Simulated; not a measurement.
# Zn(0001) + 1 layer Cu(111) / 5.0 Å vacuum / Zn(0001) under bias

What do a few layers of another metal do to the tunnel current? Case: Zn(0001) + 1 layer Cu(111) / 5.0 Å vacuum / Zn(0001).

Program: an electronic-structure code. Level of theory: plane-wave DFT, PBE, PAW files; density and current solved under bias between two reservoirs (Landauer), atoms on ideal sites; PAW set soft_1. Results are calculated unless marked as measured.

### 1. The structure

The cell holds 21 atoms: 20 Zn and 1 Cu. Its edges and angles: a = 2.665 Å, b = 2.665 Å, c = 65.717 Å, α = 90.0°, β = 90.0°, γ = 120.0°. It derives from Zn and Cu. Regions: left lead, 11 atoms (10 Zn and 1 Cu); right lead, 10 atoms (10 Zn). Vacuum lies along c.

### 2. Current against voltage

The density is solved on a 8×8 mesh with one point along the slab's normal, since vacuum closes the cell; the transmission takes a finer 18×18 mesh, because tunnelling weighs small parts of the zone. The current is taken at 300 K, and the energy step of 0.036 eV resolves that Fermi function; the density is filled with the wider smearing of 0.1 eV, which the coarser mesh needs. The outer part of each lead acts as a reservoir. Both signs of the bias are run because the two electrodes differ.

input.yaml reads:

```yaml
crystal:
  lattice:
    - [2.6648, 0.0, 0.0]
    - [-1.3324, 2.307784496, 0.0]
    - [0.0, 0.0, 65.7171726314]
  atoms:
    - { symbol: Zn, position: [0.3333333333, 0.6666666667, 0.1065170597] }
    - { symbol: Zn, position: [0.6666666667, 0.3333333333, 0.1441533411] }
    - { symbol: Zn, position: [0.3333333333, 0.6666666667, 0.1817896224] }
    - { symbol: Zn, position: [0.6666666667, 0.3333333333, 0.2194259038] }
    - { symbol: Zn, position: [0.3333333333, 0.6666666667, 0.2570621852] }
    - { symbol: Zn, position: [0.6666666667, 0.3333333333, 0.2946984665] }
    - { symbol: Zn, position: [0.3333333333, 0.6666666667, 0.3323347479] }
    - { symbol: Zn, position: [0.6666666667, 0.3333333333, 0.3699710293] }
    - { symbol: Zn, position: [0.3333333333, 0.6666666667, 0.4076073107] }
    - { symbol: Zn, position: [0.6666666667, 0.3333333333, 0.445243592] }
    - { symbol: Cu, position: [0.3333333333, 0.6666666667, 0.4786727939] }
    - { symbol: Zn, position: [0.3333333333, 0.6666666667, 0.554756408] }
    - { symbol: Zn, position: [0.6666666667, 0.3333333333, 0.5923926893] }
    - { symbol: Zn, position: [0.3333333333, 0.6666666667, 0.6300289707] }
    - { symbol: Zn, position: [0.6666666667, 0.3333333333, 0.6676652521] }
    - { symbol: Zn, position: [0.3333333333, 0.6666666667, 0.7053015335] }
    - { symbol: Zn, position: [0.6666666667, 0.3333333333, 0.7429378148] }
    - { symbol: Zn, position: [0.3333333333, 0.6666666667, 0.7805740962] }
    - { symbol: Zn, position: [0.6666666667, 0.3333333333, 0.8182103776] }
    - { symbol: Zn, position: [0.3333333333, 0.6666666667, 0.8558466589] }
    - { symbol: Zn, position: [0.6666666667, 0.3333333333, 0.8934829403] }
kpoints:
  mp_grid: { grid: [8, 8, 1] }
hamiltonian:
  xc: pbe
  pseudopotentials: { kind: paw, paw: { folder: soft_1 } }
scf:
  occupations: { method: fermi_dirac, width: 0.1 }
  max_iter: 80
output:
  current_voltage:
    leads: [[4, 6], [15, 17]]
    bias: [0.5, -0.5, 1.0, -1.0]
    kmesh: [18, 18]
    de: 0.036
    electrode_ends: [10, 11]
  write_potential: true
  write_density: true
  volumetric_format: npy
  elf: true
```

Command:

```console
dft run input.yaml --threads 4 --pin off --max-ram 15360MiB --backend cpu --events-out ev --progress --plain --runs-dir out
```

Numbers of over 12 decimals in the logs are rounded to 6 here.

The program printed:

```text
Engine: dft, aarch64-unknown-linux-gnu
Pseudopotentials: kind: paw
Pseudopotential: Zn, paw, valence charge 12, recommended cutoff 420 eV (normal), soft_1/Zn.paw
Pseudopotential: Cu, paw, valence charge 19, recommended cutoff 420 eV (normal), soft_1/Cu.paw
Functional definition: PBE
  parameter kappa = 0.804
  parameter beta = 0.066725
  exchange = pbe_x(kappa = kappa, mu = beta*pi^2/3)
  correlation = pbe_c(beta = beta)
Crystal: 21 atoms, lattice volume = 404.146 Å³
Basis set: ecut = 420 eV, 8049 PW (Γ)
Bands: 156, of which v1, the nominal top of the filled ones, is band 130 counted from 1 (129 counted from 0)
Symmetry: 6 space group operations
Space group: P3m1 (ITA 156), of the structure as read, at distance tolerance 7.4e-5 Å
k-points: 10 of 64 (time reversal used)
Non-local potential: Zn, projectors of the file, l = 0: 2, l = 1: 2, l = 2: 3, l = 3: 1
Non-local potential: Cu, projectors of the file, l = 0: 3, l = 1: 2, l = 2: 3, l = 3: 1
PAW form: soft (Blöchl's): semilocal exchange-correlation on the pseudo side does not see the compensation charge
PAW one-centre angular grid: Zn, 590 points (default); XC on 64 Gauss nodes
PAW one-centre angular grid: Cu, 590 points (default); XC on 64 Gauss nodes
Initial wavefunctions: pseudopotential atomic-orbital guess
Functional: x = pbe(κ = 0.804, μ = 0.219515), c = pbe(β = 0.066725)
SCF iter   1: F=—  HF=-73007.426566 eV  |F-HF|=—  |Δ(HF+E_count)|=         —  Δρ=6.53e-2  dr2=1.31e1  ethr=3.10e-3  ⟨swp⟩=9.1  Hψ=7984  notcnv=0  defer=59
preconditioner: auto → LDOS  [metal: Δε(μ)=0.119 eV  Ē_g=10.052 eV  σ=0.100 eV  W_gap=0.29  n_scr=52 (ndim 8)  ℏωp=29.3 eV  f_vac=0.198  D(μ)=6.46/eV (n_scr^D=34)  β→1.0]
SCF iter   2: F=—  HF=-73015.216733 eV  |F-HF|=—  |Δ(HF+E_count)|=    7.79e0  Δρ=1.08e-1  dr2=6.82e1  ethr=3.10e-3  ⟨swp⟩=3.5  Hψ=3634  notcnv=0  defer=103  recentre
SCF iter   3: F=—  HF=-73004.818152 eV  |F-HF|=—  |Δ(HF+E_count)|=    1.04e1  Δρ=1.30e-2  dr2=3.61e0  ethr=3.10e-3  ⟨swp⟩=3.0  Hψ=3494  notcnv=0  defer=101
SCF iter   4: F=—  HF=-73004.820881 eV  |F-HF|=—  |Δ(HF+E_count)|=   2.73e-3  Δρ=1.98e-2  dr2=1.62e0  ethr=1.39e-3  ⟨swp⟩=2.0  Hψ=2085  notcnv=0  defer=102
SCF iter   5: F=—  HF=-73004.706607 eV  |F-HF|=—  |Δ(HF+E_count)|=   1.14e-1  Δρ=3.97e-3  dr2=5.04e-2  ethr=6.27e-4  ⟨swp⟩=2.0  Hψ=3239  notcnv=0  defer=102
SCF iter   6: F=—  HF=-73004.697243 eV  |F-HF|=—  |Δ(HF+E_count)|=   9.36e-3  Δρ=1.49e-3  dr2=4.93e-3  ethr=1.95e-5  ⟨swp⟩=2.0  Hψ=2995  notcnv=0  defer=102
SCF iter   7: F=—  HF=-73004.699255 eV  |F-HF|=—  |Δ(HF+E_count)|=   2.01e-3  Δρ=6.10e-4  dr2=9.94e-4  ethr=1.90e-6  ⟨swp⟩=2.0  Hψ=2651  notcnv=0  defer=102
SCF iter   8: F=—  HF=-73004.699322 eV  |F-HF|=—  |Δ(HF+E_count)|=   6.70e-5  Δρ=2.22e-4  dr2=6.85e-4  ethr=3.84e-7  ⟨swp⟩=2.0  Hψ=2509  notcnv=0  defer=102
SCF iter   9: F=—  HF=-73004.699331 eV  |F-HF|=—  |Δ(HF+E_count)|=   8.10e-6  Δρ=5.37e-5  dr2=3.68e-5  ethr=2.65e-7  ⟨swp⟩=1.2  Hψ=1465  notcnv=0  defer=102
SCF iter  10: F=—  HF=-73004.699383 eV  |F-HF|=—  |Δ(HF+E_count)|=   5.20e-5  Δρ=1.54e-5  dr2=1.01e-6  ethr=1.42e-8  ⟨swp⟩=2.0  Hψ=2613  notcnv=0  defer=102
SCF iter  11: F=—  HF=-73004.699383 eV  |F-HF|=—  |Δ(HF+E_count)|=   1.97e-7  Δρ=1.01e-5  dr2=4.34e-7  ethr=3.90e-10  ⟨swp⟩=2.0  Hψ=2723  notcnv=0  defer=102
SCF iter  12: F=—  HF=-73004.699383 eV  |F-HF|=—  |Δ(HF+E_count)|=   2.50e-8  Δρ=2.55e-6  dr2=1.01e-7  ethr=1.68e-10  ⟨swp⟩=2.0  Hψ=2542  notcnv=0  defer=102
SCF iter  13: F=-73004.699383 eV  HF=-73004.699383 eV  |F-HF|=8.03e-9  |Δ(HF+E_count)|=   1.96e-9  Δρ=1.15e-6  dr2=9.26e-9  ethr=3.86e-11  ⟨swp⟩=13.9  Hψ=5816  notcnv=0
SCF 1 converged in 13 iterations: F = -73004.699383 eV  dr2 = 9.26e-9
[...]
bias +0 V, iteration  1: dr2 6.62e-2 eV, mean Fermi level 7.7528 eV
bias +0 V, iteration  2: dr2 1.74e-3 eV, mean Fermi level 7.7458 eV
bias +0 V, iteration  3: dr2 7.77e-4 eV, mean Fermi level 7.7484 eV
bias +0 V, iteration  4: dr2 5.43e-5 eV, mean Fermi level 7.7477 eV
bias +0 V, iteration  5: dr2 2.90e-5 eV, mean Fermi level 7.7477 eV
bias +0 V, iteration  6: dr2 1.18e-6 eV, mean Fermi level 7.7477 eV
bias +0 V, iteration  7: dr2 1.71e-7 eV, mean Fermi level 7.7477 eV
bias +0 V, iteration  8: dr2 1.94e-8 eV, mean Fermi level 7.7477 eV
bias +0.5 V, iteration  1: dr2 6.92e1 eV, mean Fermi level 7.7675 eV
bias +0.5 V, iteration  2: dr2 1.24e1 eV, mean Fermi level 7.7379 eV
bias +0.5 V, iteration  3: dr2 1.78e-1 eV, mean Fermi level 7.7426 eV
bias +0.5 V, iteration  4: dr2 4.94e-3 eV, mean Fermi level 7.7398 eV
bias +0.5 V, iteration  5: dr2 5.00e-4 eV, mean Fermi level 7.7396 eV
bias +0.5 V, iteration  6: dr2 6.79e-5 eV, mean Fermi level 7.7393 eV
[...]
bias -1 V, iteration  3: dr2 1.63e-4 eV, mean Fermi level 7.7654 eV
bias -1 V, iteration  4: dr2 2.47e-5 eV, mean Fermi level 7.7657 eV
bias -1 V, iteration  5: dr2 2.66e-6 eV, mean Fermi level 7.7662 eV
bias -1 V, iteration  6: dr2 3.12e-7 eV, mean Fermi level 7.7662 eV
bias -1 V, iteration  7: dr2 2.04e-8 eV, mean Fermi level 7.7662 eV
transmission: 148 of 1480 steps passed
transmission: 296 of 1480 steps passed
[...]
transmission: 1554 of 1554 steps passed
WARN: The output density's exchange-correlation potential varies sharply where the density is thin. Do not read a vacuum level from v_tot or v_xc, or from such a field of the output density. On a cell that repeats whose density bears no net charge and no dipole along the vacuum's axis use v_es (v_loc + v_h of the components); under efield.dipole_correction with no amplitude use v_es + v_field, which holds any externa [...]
SCF converged after 13 iterations
Free energy (F): -73004.699383 eV
Harris-Foulkes:  -73004.699383 eV  (|F-HF|=8.03e-9)
Internal energy: -73004.479094 eV  (E = F + TS)
E sigma→0 (E₀):  -73004.589238 eV
Entropy (-TS):   -0.220289 eV (-10.490 meV/atom)
Fermi energy:    7.751865 eV
--- Per-component energies (eV) ---
  E_band       = -295.346729
  E_kinetic    = 3200.918101
  E_local      = -359488.505316  (includes V_loc(G=0)·N_el)
  E_nonlocal   = 17234.298202
  E_hartree    = 174477.190245
  E_xc         = -1637.448106
  E_vxc        = -1109.439865  (∫ρ·V_xc dr)
  E_paw        = -39735.240872  (= ΣΔE_a)
  E_vpaw       = -9086.975346  (= ΣTr[D̂ρ^β])
  E_aug_tail   = -0.004409  (compensation charges beyond the density's cutoff)
  E_ewald      = 132944.313061
  E_smearing   = -0.220289  (= −TS)
  E_closure    = -0.000000  (closes the sum)
  Σ components = -73004.699383   (vs F -73004.699383, Δ=0.00e0)
--- Band table (eV; the first three rows and the last of 10) ---
  k-point 0: bands = [... 126 lower, 4.8070, 5.3448, 5.3448, 5.7453, 5.9947, 5.9947, 6.2407, 6.5355, ... 22 higher]
  k-point 1: bands = [... 126 lower, 5.2588, 5.4186, 5.4856, 5.6711, 5.9668, 6.1390, 6.7174, 7.0558, ... 22 higher]
  k-point 2: bands = [... 126 lower, 5.4747, 5.8407, 5.9016, 6.2489, 7.0756, 7.3769, 8.1287, 8.4288, ... 22 higher]
  k-point 9: bands = [... 126 lower, 8.0219, 8.0325, 8.0362, 9.0146, 9.1614, 9.1688, 9.1855, 9.5174, ... 22 higher]
--- Current–voltage curve ---
  leads      : [4, 6] from 7.00 to 29.26 and [15, 17] from 36.46 to 58.72 Å, reservoirs outside 21.17 and 44.55
  electrodes : end at 31.46 and 36.46 Å
  density    : 187 bands, filled at a thermal energy of 1.000e-1 eV; current at 300 K
  bias (V)   current (A)   every other point   every other energy   edges, levels   drop (V)   electrons moved   misfit (meV)   iterations
        +0      0.0000e0            0.0000e0             0.0000e0        0.0000e0     +0.000            0.00e0           59.8   8
      +0.5     1.2982e-6           1.2842e-6            1.2983e-6      2.7798e-13     +0.490           6.75e-3           62.2   10
      -0.5    -1.2927e-6          -1.2806e-6           -1.2927e-6      1.0493e-12     -0.489          -6.71e-3           57.2   6
        +1     2.5425e-6           2.5145e-6            2.5425e-6      5.3497e-13     +0.980           1.34e-2           64.5   7
        -1    -2.4710e-6          -2.4093e-6           -2.4710e-6      3.1563e-11     -0.977          -1.35e-2           57.1   7
  At 0 V the conductance is 2.6646e-6 S, 4.3328e13 S/m².
```

The job ended after 10 min (4 threads of Arm Neoverse V1, shared host; peak memory 2.3 GiB).

Reading the cycles: dr2 is the Hartree energy of the density residual (eV), the measure of convergence; HF is the Harris–Foulkes estimate of the energy, which meets the free energy F at convergence.

Numbers from this step:

```
free energy                               : -73004.6994 eV
energy at zero smearing                   : -73004.5892 eV
Fermi energy                              : 7.752 eV
conductance at 0 V                        : 4.33e13 S/m²
conductance at 0 V per cell               : 0.03439 G₀
current at 0.5 V                          : 1.30e-6 A
voltage drop at 0.5 V                     : 0.4905 V
current at -0.5 V                         : -1.29e-6 A
voltage drop at -0.5 V                    : -0.4891 V
current at 1 V                            : 2.54e-6 A
voltage drop at 1 V                       : 0.9804 V
current at -1 V                           : -2.47e-6 A
voltage drop at -1 V                      : -0.9774 V
cell area                                 : 6.150 Å²
I/V at the lowest positive bias, per cell : 0.03351 G₀
```

Cell area 6.150 Å². Table of current through one cell, I by bias:

| bias (V) | current through one cell, I (μA) |
| --- | --- |
| -1.000 | -2.47 |
| -0.500 | -1.29 |
| 0.000 | 0 |
| 0.500 | 1.30 |
| 1.000 | 2.54 |

Curves for up to five of the biases; the window between the two Fermi levels is ±V/2. Transmission per spin, zone mean against energy, zero at the mean Fermi level; read off at these points:

| energy (eV) | 0 V | 0.5 V | -0.5 V | 1 V | -1 V |
| --- | --- | --- | --- | --- | --- |
| -0.792 | - | - | - | 0.0197 | 0.0212 |
| -0.720 | - | - | - | 0.0210 | 0.0217 |
| -0.648 | - | - | - | 0.0223 | 0.0233 |
| -0.540 | - | 0.0261 | 0.0266 | 0.0242 | 0.0244 |
| -0.468 | - | 0.0270 | 0.0274 | 0.0255 | 0.0259 |
| -0.396 | - | 0.0279 | 0.0280 | 0.0268 | 0.0270 |
| -0.324 | - | 0.0288 | 0.0287 | 0.0280 | 0.0278 |
| -0.252 | 0.0305 | 0.0299 | 0.0298 | 0.0290 | 0.0286 |
| -0.144 | 0.0322 | 0.0312 | 0.0310 | 0.0305 | 0.0296 |
| -0.072 | 0.0333 | 0.0322 | 0.0320 | 0.0314 | 0.0302 |
| 0.000 | 0.0344 | 0.0333 | 0.0334 | 0.0325 | 0.0312 |
| 0.072 | 0.0355 | 0.0347 | 0.0348 | 0.0336 | 0.0320 |
| 0.144 | 0.0366 | 0.0358 | 0.0357 | 0.0346 | 0.0331 |
| 0.252 | 0.0384 | 0.0373 | 0.0370 | 0.0366 | 0.0354 |
| 0.324 | - | 0.0388 | 0.0386 | 0.0381 | 0.0370 |
| 0.396 | - | 0.0402 | 0.0400 | 0.0394 | 0.0382 |
| 0.468 | - | 0.0415 | 0.0412 | 0.0406 | 0.0393 |
| 0.540 | - | 0.0427 | 0.0424 | 0.0420 | 0.0410 |
| 0.648 | - | - | - | 0.0444 | 0.0434 |
| 0.720 | - | - | - | 0.0458 | 0.0447 |
| 0.792 | - | - | - | 0.0472 | 0.0459 |

The open channels of the leads at 0 V, zone mean by energy, zero at the Fermi level:

| energy (eV) | channels left | channels right |
| --- | --- | --- |
| -0.288 | 0.688 | 0.688 |
| -0.252 | 0.688 | 0.725 |
| -0.216 | 0.688 | 0.688 |
| -0.180 | 0.688 | 0.688 |
| -0.144 | 0.688 | 0.651 |
| -0.108 | 0.651 | 0.651 |
| -0.072 | 0.651 | 0.651 |
| -0.036 | 0.651 | 0.651 |
| 0.000 | 0.651 | 0.651 |
| 0.036 | 0.651 | 0.688 |
| 0.072 | 0.651 | 0.688 |
| 0.108 | 0.651 | 0.651 |
| 0.144 | 0.633 | 0.645 |
| 0.180 | 0.645 | 0.645 |
| 0.216 | 0.645 | 0.645 |
| 0.252 | 0.654 | 0.654 |
| 0.288 | 0.707 | 0.707 |

Table of Hartree potential energy less that at 0 V, planar mean by z:

| z (Å) | 0.5 V (eV) | -0.5 V (eV) | 1 V (eV) | -1 V (eV) |
| --- | --- | --- | --- | --- |
| 0.0 | -0.0125 | 0.00719 | -0.0350 | 0.00455 |
| 2.5 | 0.105 | -0.109 | 0.201 | -0.230 |
| 5.0 | 0.215 | -0.212 | 0.425 | -0.435 |
| 7.5 | 0.240 | -0.238 | 0.481 | -0.473 |
| 10.0 | 0.241 | -0.242 | 0.483 | -0.477 |
| 12.5 | 0.240 | -0.241 | 0.481 | -0.479 |
| 15.0 | 0.239 | -0.238 | 0.479 | -0.477 |
| 17.5 | 0.237 | -0.233 | 0.476 | -0.466 |
| 20.0 | 0.236 | -0.233 | 0.475 | -0.465 |
| 22.5 | 0.237 | -0.237 | 0.477 | -0.472 |
| 25.0 | 0.236 | -0.236 | 0.474 | -0.469 |
| 27.5 | 0.238 | -0.237 | 0.477 | -0.470 |
| 30.0 | 0.237 | -0.236 | 0.475 | -0.469 |
| 32.5 | 0.223 | -0.221 | 0.448 | -0.440 |
| 35.0 | -0.183 | 0.184 | -0.358 | 0.371 |
| 37.5 | -0.252 | 0.251 | -0.502 | 0.504 |
| 40.0 | -0.254 | 0.252 | -0.506 | 0.505 |
| 42.5 | -0.254 | 0.253 | -0.506 | 0.507 |
| 45.0 | -0.252 | 0.253 | -0.502 | 0.506 |
| 47.5 | -0.249 | 0.252 | -0.497 | 0.505 |
| 50.0 | -0.254 | 0.254 | -0.507 | 0.510 |
| 52.5 | -0.257 | 0.255 | -0.513 | 0.513 |
| 55.0 | -0.258 | 0.257 | -0.514 | 0.516 |
| 57.5 | -0.256 | 0.258 | -0.511 | 0.518 |
| 60.0 | -0.249 | 0.252 | -0.504 | 0.504 |
| 62.5 | -0.162 | 0.157 | -0.337 | 0.308 |
| 65.0 | -0.0461 | 0.0407 | -0.103 | 0.0721 |

ELF in the ca plane at fractional y = 0.667, with atoms of Zn and Cu within 0.2 Å of it. It is the smooth field of the valence electrons, not physical close to the nuclei.

Values, 5 rows by 16 columns, each cell a mean:
```
0.27 0.19 0.17 0.24 0.29 0.27 0.19 0.17 0.23 0.22 0.20 0.03 0.13 0.33 0.29 0.22
0.21 0.22 0.20 0.23 0.19 0.22 0.21 0.20 0.20 0.17 0.17 0.03 0.13 0.24 0.19 0.22
0.13 0.31 0.33 0.22 0.04 0.15 0.30 0.29 0.19 0.28 0.14 0.03 0.12 0.14 0.06 0.24
0.11 0.34 0.38 0.22 0.02 0.14 0.33 0.32 0.20 0.37 0.14 0.03 0.12 0.12 0.04 0.24
0.18 0.24 0.22 0.23 0.14 0.20 0.23 0.22 0.19 0.16 0.15 0.03 0.12 0.20 0.14 0.23
```
Columns run along c (16.0 Å, from fractional 0.34 to 0.58 of the cell), rows up along a (2.7 Å). Atoms in or near the plane, at fractional coordinates: Zn at (0.41, 0.33), Cu at (0.48, 0.33), Zn at (0.55, 0.33).

Valence density in the ca plane at fractional y = 0.667, with atoms of Zn and Cu within 0.2 Å of it. It is the smooth field of the valence electrons, not physical close to the nuclei.

Ten steps, logarithmic in the rise over the least value, from '0' (0 e/Å³) to '9' (48 e/Å³), each cell a mean:
```
00001111000000000011100000000000000000000000
00001111000000000011100000000000000000000000
10000111000111100011100012100000000001111000
31000000001244100001000146410000000002442100
52000000001487310000001379730000000013784100
52000000001587310000001379730000000013785100
31000000001354200000000256520000000002553100
10000110000111100011100112100000000001111000
```
Columns run along c (16.0 Å, from fractional 0.34 to 0.58 of the cell), rows up along a (2.7 Å). Atoms in or near the plane, at fractional coordinates: Zn at (0.41, 0.33), Cu at (0.48, 0.33), Zn at (0.55, 0.33).

Electrostatic potential energy in the ca plane at fractional y = 0.667, with atoms of Zn and Cu within 0.2 Å of it. With pseudopotentials it is smooth inside the atoms' cores, unlike the true potential.

Ten even steps from '0' (-60 eV) to '9' (12 eV), each cell a mean:
```
99998668999999999876789999999999999999999999
99998667999999999876789999999999999999999999
79998778999867899987899987799999999998768999
47999999998523689998999742479999999986325899
16999999997200489999999610159999999983002799
16999999997200489999999610159999999983002799
47999999998422689999999732379999999985224899
79999888999766899987899976799999999998667999
```
Columns run along c (16.0 Å, from fractional 0.34 to 0.58 of the cell; values clipped at the 3rd and 97th percentile), rows up along a (2.7 Å). Atoms in or near the plane, at fractional coordinates: Zn at (0.41, 0.33), Cu at (0.48, 0.33), Zn at (0.55, 0.33).

The biased cycles converged, and the potential of a lead differs from one period to the next by at most 64 meV, more than the few hundredths of an eV wanted.

By hand: at 1 V the transmission averages 0.0328 per spin between −V/2 and V/2, so I ≈ G0 T V = 7.748×10⁻⁵ S × 0.0328 × 1 V = 2.5e-6 A, against 2.5e-6 A from the program's sum.

### 3. Differences of the sweep

This step: plane-wave DFT, PBE, PAW files; density and current solved under bias between two reservoirs (Landauer), differences of the sweep; PAW set soft_1.

dI/dV by differences against bias:

| bias (V) | dI/dV by differences (G0 a cell) |
| --- | --- |
| -0.750 | 0.0304 |
| -0.250 | 0.0334 |
| 0.250 | 0.0335 |
| 0.750 | 0.0321 |

Rectification, by row:

| \|V\| (V) | I(+V) / \|I(-V)\| |
| --- | --- |
| 0.5 | 1.004 |
| 1 | 1.029 |

### 4. What came out

| Item | Value |
| --- | --- |
| conductance at 0 V | 4.3e13 S/m² |
| current density at -1 V | -4.02e13 A/m² |
| current density at -0.5 V | -2.10e13 A/m² |
| current density at 0.5 V | 2.11e13 A/m² |
| current density at 1 V | 4.13e13 A/m² |
| voltage drop at 1 V | 0.980 V |

**Reading.** The junction passes 4.1e13 A/m² at 1 V and has a conductance of 4.3e13 S/m² at 0 V. With 0.034 G0 per surface cell the junction is in the tunnelling regime. 98.0 % of the bias falls between the cuts in the two leads at 1 V, the rest at the reservoirs. From 0.5 to 1 V in size, I/V changes by a factor of 0.98 on the positive branch (near linear) and 0.96 on the negative one (near linear). At ±1 V the two directions differ by 2.9 % (4.4 % on the half mesh), too little to show a rectification. The leads' potential fails to repeat by up to 64 meV, more than the few hundredths of an eV wanted. On every other k-point the current differs by up to 2.5 % (at -1 V), a sign, though no proof, that the mesh serves. Cu(111) is stretched by 4.3 % in plane to fit Zn(0001).

[Logs are printed without paths, hosts, clocks, repeated set-up lines and the standing remarks that a program may print on its own settings, such as how far it seeks lower states.]

[Hosts, paths, dates, database ids (printed as entryN), source tags and the programs' standing remarks are cut or masked in the printed files.]
